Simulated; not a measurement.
# One crystal, many levels of theory: HfSSe/HfSSe (1T bilayer)

Wanted: a ladder of band gaps for HfSSe/HfSSe (1T bilayer), cheapest first.

Program: an electronic-structure code. Level of theory: density functionals, hybrids and G0W0, plane waves, PAW. Results are calculated unless marked as measured.

This is a report of a sequence of runs, with most program output left out.

In doubt: masses and optical values from hybrid runs of this build are listed as unsure (step 6), which bears on the screening that GW takes from such a start.

## 1. Set-up

The cell holds 6 atoms: 2 Hf, 2 S and 2 Se. Cell: a = 3.675 Å, b = 3.675 Å, c = 41.100 Å, α = 90.0°, β = 90.0°, γ = 120.0°. Regions: layer 1 (HfSSe), 3 atoms (1 Hf, 1 S and 1 Se); layer 2 (HfSSe), 3 atoms (1 Hf, 1 S and 1 Se). Vacuum lies along c.

The structure was relaxed with PBE-D3(BJ). The runs that relaxed it are not among those shown. Spin-orbit coupling is left out unless a step names it. The Coulomb interaction is cut off across the vacuum.

## 2. PBE on the 6×6×1 mesh

The cheap functional maps the bands first; the places of the edges decide which points the dearer methods must see.

This step: DFT, PBE, plane waves, PAW; PAW set soft_1.

File input.yaml:

```yaml
crystal:
  lattice:
    - [3.6753559901, 0.0, 0.0]
    - [-1.837677995, 3.1829516553, 0.0]
    - [0.0, 0.0, 41.1]
  atoms:
    - { symbol: Hf, position: [0.0, 0.0, 0.4308815374] }
    - { symbol: S, position: [0.3333333333, 0.6666666667, 0.4648873815] }
    - { symbol: Se, position: [0.6666666667, 0.3333333333, 0.3911806764] }
    - { symbol: Hf, position: [0.0, 0.0, 0.5691184626] }
    - { symbol: S, position: [0.6666666667, 0.3333333333, 0.5351126185] }
    - { symbol: Se, position: [0.3333333333, 0.6666666667, 0.6088193236] }
  periodic: [true, true, false]
kpoints:
  mp_grid: { grid: [6, 6, 1] }
  band_path:
    path:
      - [0, 0, 0]
      - [0.5, 0, 0]
      - [0.3333333333333, 0.3333333333333, 0]
      - [0, 0, 0]
    npoints: 10
hamiltonian:
  xc: pbe
  pseudopotentials: { kind: paw, paw: { folder: soft_1 } }
scf:
  occupations: { method: fermi_dirac, width: 0.02 }
  n_extra_bands: 6
output:
  eigenvalues: true
  write_density: true
  write_potential: true
  elf: true
  volumetric_format: npy
```

Launch:

```bash
$ dft run input.yaml --threads 4 --pin off --max-ram 17510MiB --backend cpu --events-out ev --progress --plain --runs-dir out
```

It took 9.1 s on 4 threads of Arm Neoverse V1, shared host; peak memory 1 GiB; 35 s of CPU time.

This step gave:

```
filled bands                    : 48
gap                             : 0.6563 eV
valence top at                  : Γ
conduction bottom at            : M
least direct gap                : 1.544 eV
cell height                     : 41.10 Å
thickness between outer atoms   : 8.945 Å
ionisation potential (top face) : 5.707 eV
electron affinity (top face)    : 5.050 eV
```

The gap is indirect, with the least direct gap 0.89 eV higher.

## 3. PBE+SOC on the 6×6×1 mesh

Spin-orbit coupling can split or shift the edges; a non-collinear run measures by how much.

This step: DFT, PBE with spin-orbit coupling, plane waves, PAW; PAW set soft_1.

input.yaml, the sections that differ from step 2:

```yaml
kpoints:
  mp_grid: { grid: [6, 6, 1] }
  band_path:
    path: [[0.0, 0.0, 0.0], [0.5, 0.0, 0.0], [0.3333333333, 0.3333333333, 0.0]]
    npoints: 1
hamiltonian:
  xc: pbe
  pseudopotentials: { kind: paw_fr, paw: { folder: soft_1 } }
scf:
  occupations: { method: fermi_dirac, width: 0.02 }
  n_extra_bands: 12
magnetization:
  noncollinear: true
  spin_orbit: true
# crystal, output: as in step 2
```

It took 56 s on 4 threads; peak memory 3.1 GiB; 3.6 min of CPU time.

Numbers from this step:

* gap: 0.5281 eV
* valence top at: Γ
* conduction bottom at: M
* least direct gap: 1.390 eV
* cell height: 41.10 Å
* thickness between outer atoms: 8.945 Å
* ionisation potential (top face): 5.563 eV
* electron affinity (top face): 5.035 eV

The gap stands −0.13 eV against PBE.

## 4. HSE06 on the 6×6×1 mesh

HSE06 mixes in a quarter of exact exchange at short range. Exchange couples all pairs of k points, which makes a full band path dear, so levels are read on the mesh and at chosen points.

This step: DFT, HSE06, plane waves, PAW; PAW set soft_1.

Changes to input.yaml since step 3:

```diff
@@ -19,10 +19,7 @@
 hamiltonian:
-  xc: pbe
-  pseudopotentials: { kind: paw_fr, paw: { folder: soft_1 } }
+  xc: hse06
+  pseudopotentials: { kind: paw, paw: { folder: soft_1 } }
 scf:
-  occupations: { method: fermi_dirac, width: 0.02 }
-  n_extra_bands: 12
-magnetization:
-  noncollinear: true
-  spin_orbit: true
+  occupations: { method: fixed }
+  n_extra_bands: 6
 output:
```

The job ended after 3.2 min (4 threads; peak memory 9 GiB).

This step gave:

* gap: 1.388 eV
* valence top at: Γ
* conduction bottom at: M
* least direct gap: 2.391 eV
* ionisation potential (top face): 6.300 eV
* electron affinity (top face): 4.912 eV

The gap stands +0.73 eV against PBE.

## 5. G0W0@PBE, 6×6×1 mesh, 709 empty bands, screening to 75 eV, PAW set soft_1 files

G0W0 replaces the xc potential by the self-energy, built once from these orbitals. Only a window of levels is corrected, while the sums run over the empty bands that the input names. This step takes PAW set soft_1 files.

This step: G0W0 on PBE, plane waves, PAW; PAW set soft_1.

Changes to input.yaml since step 4:

```diff
@@ -15,7 +15,4 @@
   mp_grid: { grid: [6, 6, 1] }
-  band_path:
-    path: [[0.0, 0.0, 0.0], [0.5, 0.0, 0.0], [0.3333333333, 0.3333333333, 0.0]]
-    npoints: 1
 hamiltonian:
-  xc: hse06
+  xc: pbe
   pseudopotentials: { kind: paw, paw: { folder: soft_1 } }
@@ -23,8 +20,8 @@
   occupations: { method: fixed }
-  n_extra_bands: 6
-output:
-  eigenvalues: true
-  write_density: true
-  write_potential: true
-  elf: true
-  volumetric_format: npy
+  convergence: { dr2_threshold: 1.0e-10 }
+gw:
+  n_empty_bands: 709
+  ecut_chi: 75.0
+  qp_bands: [v2, c2]
+  qp_kpoints: band_edges
+  screening: { model: contour_deformation }
```

Wall time 12 min (4 threads); peak memory 6.2 GiB.

Numbers from this step:

- bands summed: 757
- plane waves in the screening matrix: 749
- G0W0 gap on the mesh: 1.462 eV
- k of the valence top: 0, 0, 0
- k of the conduction bottom: 0, -0.5, 0
- starting gap on the mesh: 0.6564 eV
- least direct G0W0 gap on the computed points: 2.466 eV

The gap on the mesh goes from 0.66 eV to 1.46 eV, a correction of +0.81 eV. Between the two edge states, bare exchange in place of the xc potential would open the gap by 6.18 eV, and correlation takes back 5.37 eV.

## 6. G0W0@HSE06, 6×6×1 mesh, 329 empty bands, screening to 45 eV, PAW set soft_1 files

The same correction from a different start measures what one shot leaves open. Bands and cutoff are not those of the step before, so part of the change comes from them.

This step: G0W0 on HSE06, plane waves, PAW; PAW set soft_1.

Changes to input.yaml since step 5:

```diff
@@ -16,3 +16,3 @@
 hamiltonian:
-  xc: pbe
+  xc: hse06
   pseudopotentials: { kind: paw, paw: { folder: soft_1 } }
@@ -20,6 +20,5 @@
   occupations: { method: fixed }
-  convergence: { dr2_threshold: 1.0e-10 }
 gw:
-  n_empty_bands: 709
-  ecut_chi: 75.0
+  n_empty_bands: 329
+  ecut_chi: 45
   qp_bands: [v2, c2]
```

The job ended after 15 min (4 threads; peak memory 9.1 GiB; 57 min of CPU time).

This step gave:

```yaml
bands_summed: 377
plane_waves_in_the_screening_matrix: 297
g0w0_gap_on_the_mesh: 1.789 eV
k_of_the_valence_top: 0, 0, 0
k_of_the_conduction_bottom: 0, -0.5, 0
starting_gap_on_the_mesh: 1.388 eV
least_direct_g0w0_gap_on_the_computed_points: 2.847 eV
```

Against the run with 6×6×1 mesh, 709 empty bands, screening to 75 eV, PAW set soft_1 files on PBE, the gap moves by +0.33 eV, while the start moved by +0.73 eV.

## 7. All levels together

Times are wall times on 4 threads of Arm Neoverse V1, shared host, good to a factor of about two. G0W0 rows are gaps on the mesh, lowered by the amount that the mesh misses the start's edges, a rough step that assumes the same correction there, and left as they are where G0W0 moved an edge. Each GW time includes its own self-consistent start, and the row with a band path holds that path's cost.

| level | mesh | empty bands, cutoff | gap (eV) | least direct gap (eV) | time |
| --- | --- | --- | --- | --- | --- |
| PBE | 6×6×1 | - | 0.66 | 1.54 | 9.1 s |
| PBE+SOC | 6×6×1 | - | 0.53 | 1.39 | 56 s |
| HSE06 | 6×6×1 | - | 1.39 | 2.39 | 3.2 min |
| G0W0@PBE | 6×6×1 | 709, 75 eV | 1.46 | - | 12 min |
| G0W0@HSE06 | 6×6×1 | 329, 45 eV | 1.79 | - | 15 min |

## 8. Outcome

| Quantity | Value |
| --- | --- |
| PBE | 0.66 eV |
| PBE+SOC | 0.53 eV |
| HSE06 | 1.39 eV |
| G0W0@PBE | 1.46 eV (757 bands) |
| G0W0@HSE06 | 1.79 eV (377 bands) |
| how G0W0 is read | gap on the mesh, lowered by the amount that the mesh misses the start's edges, a rough step that assumes the same correction there |
| known limits | not at the basis limit; coarse mesh for a sheet; no spin-orbit coupling |

In words: The lowest rung within 0.25 eV of G0W0@PBE is HSE06 (1.39 eV), though that yardstick moves with the start of G0W0. Of the functionals, HSE06 lies nearest G0W0@PBE (−0.07 eV), at 0.25 times its time. The G0W0 values span 0.33 eV over their starting points, which themselves span 0.73 eV; the highest and lowest are at different counts of bands, so the spread is not like for like. Spin-orbit coupling changes the PBE gap by −0.13 eV; only rows marked SOC hold it. The G0W0 rows differ in bands and cutoff, so their differences hold a basis part of either sign. Bands and cutoff are finite, so the gap is not at the basis limit. The miss can reach some tenths of an eV and take either sign; the mesh is an error of its own. The mesh in the plane is coarse for a sheet; gap and any exciton binding can still move on denser ones.

[Paths, hosts, dates, memory and timing lines, banners, echoed tables and standing remarks are left out of the program output.]

[Logs are printed without paths, hosts, clocks, repeated set-up lines and the standing remarks that a program may print on its own settings, such as how far it seeks lower states.]

[Runs of the session that timed out or met a known fault of the program may be left out.]

[Cells called generated may have been cut or substituted from an entry of the Crystallography Open Database or the Materials Project.]

[Hosts, paths, dates, database ids (printed as entryN), source tags and the programs' standing remarks are cut or masked in the printed files.]
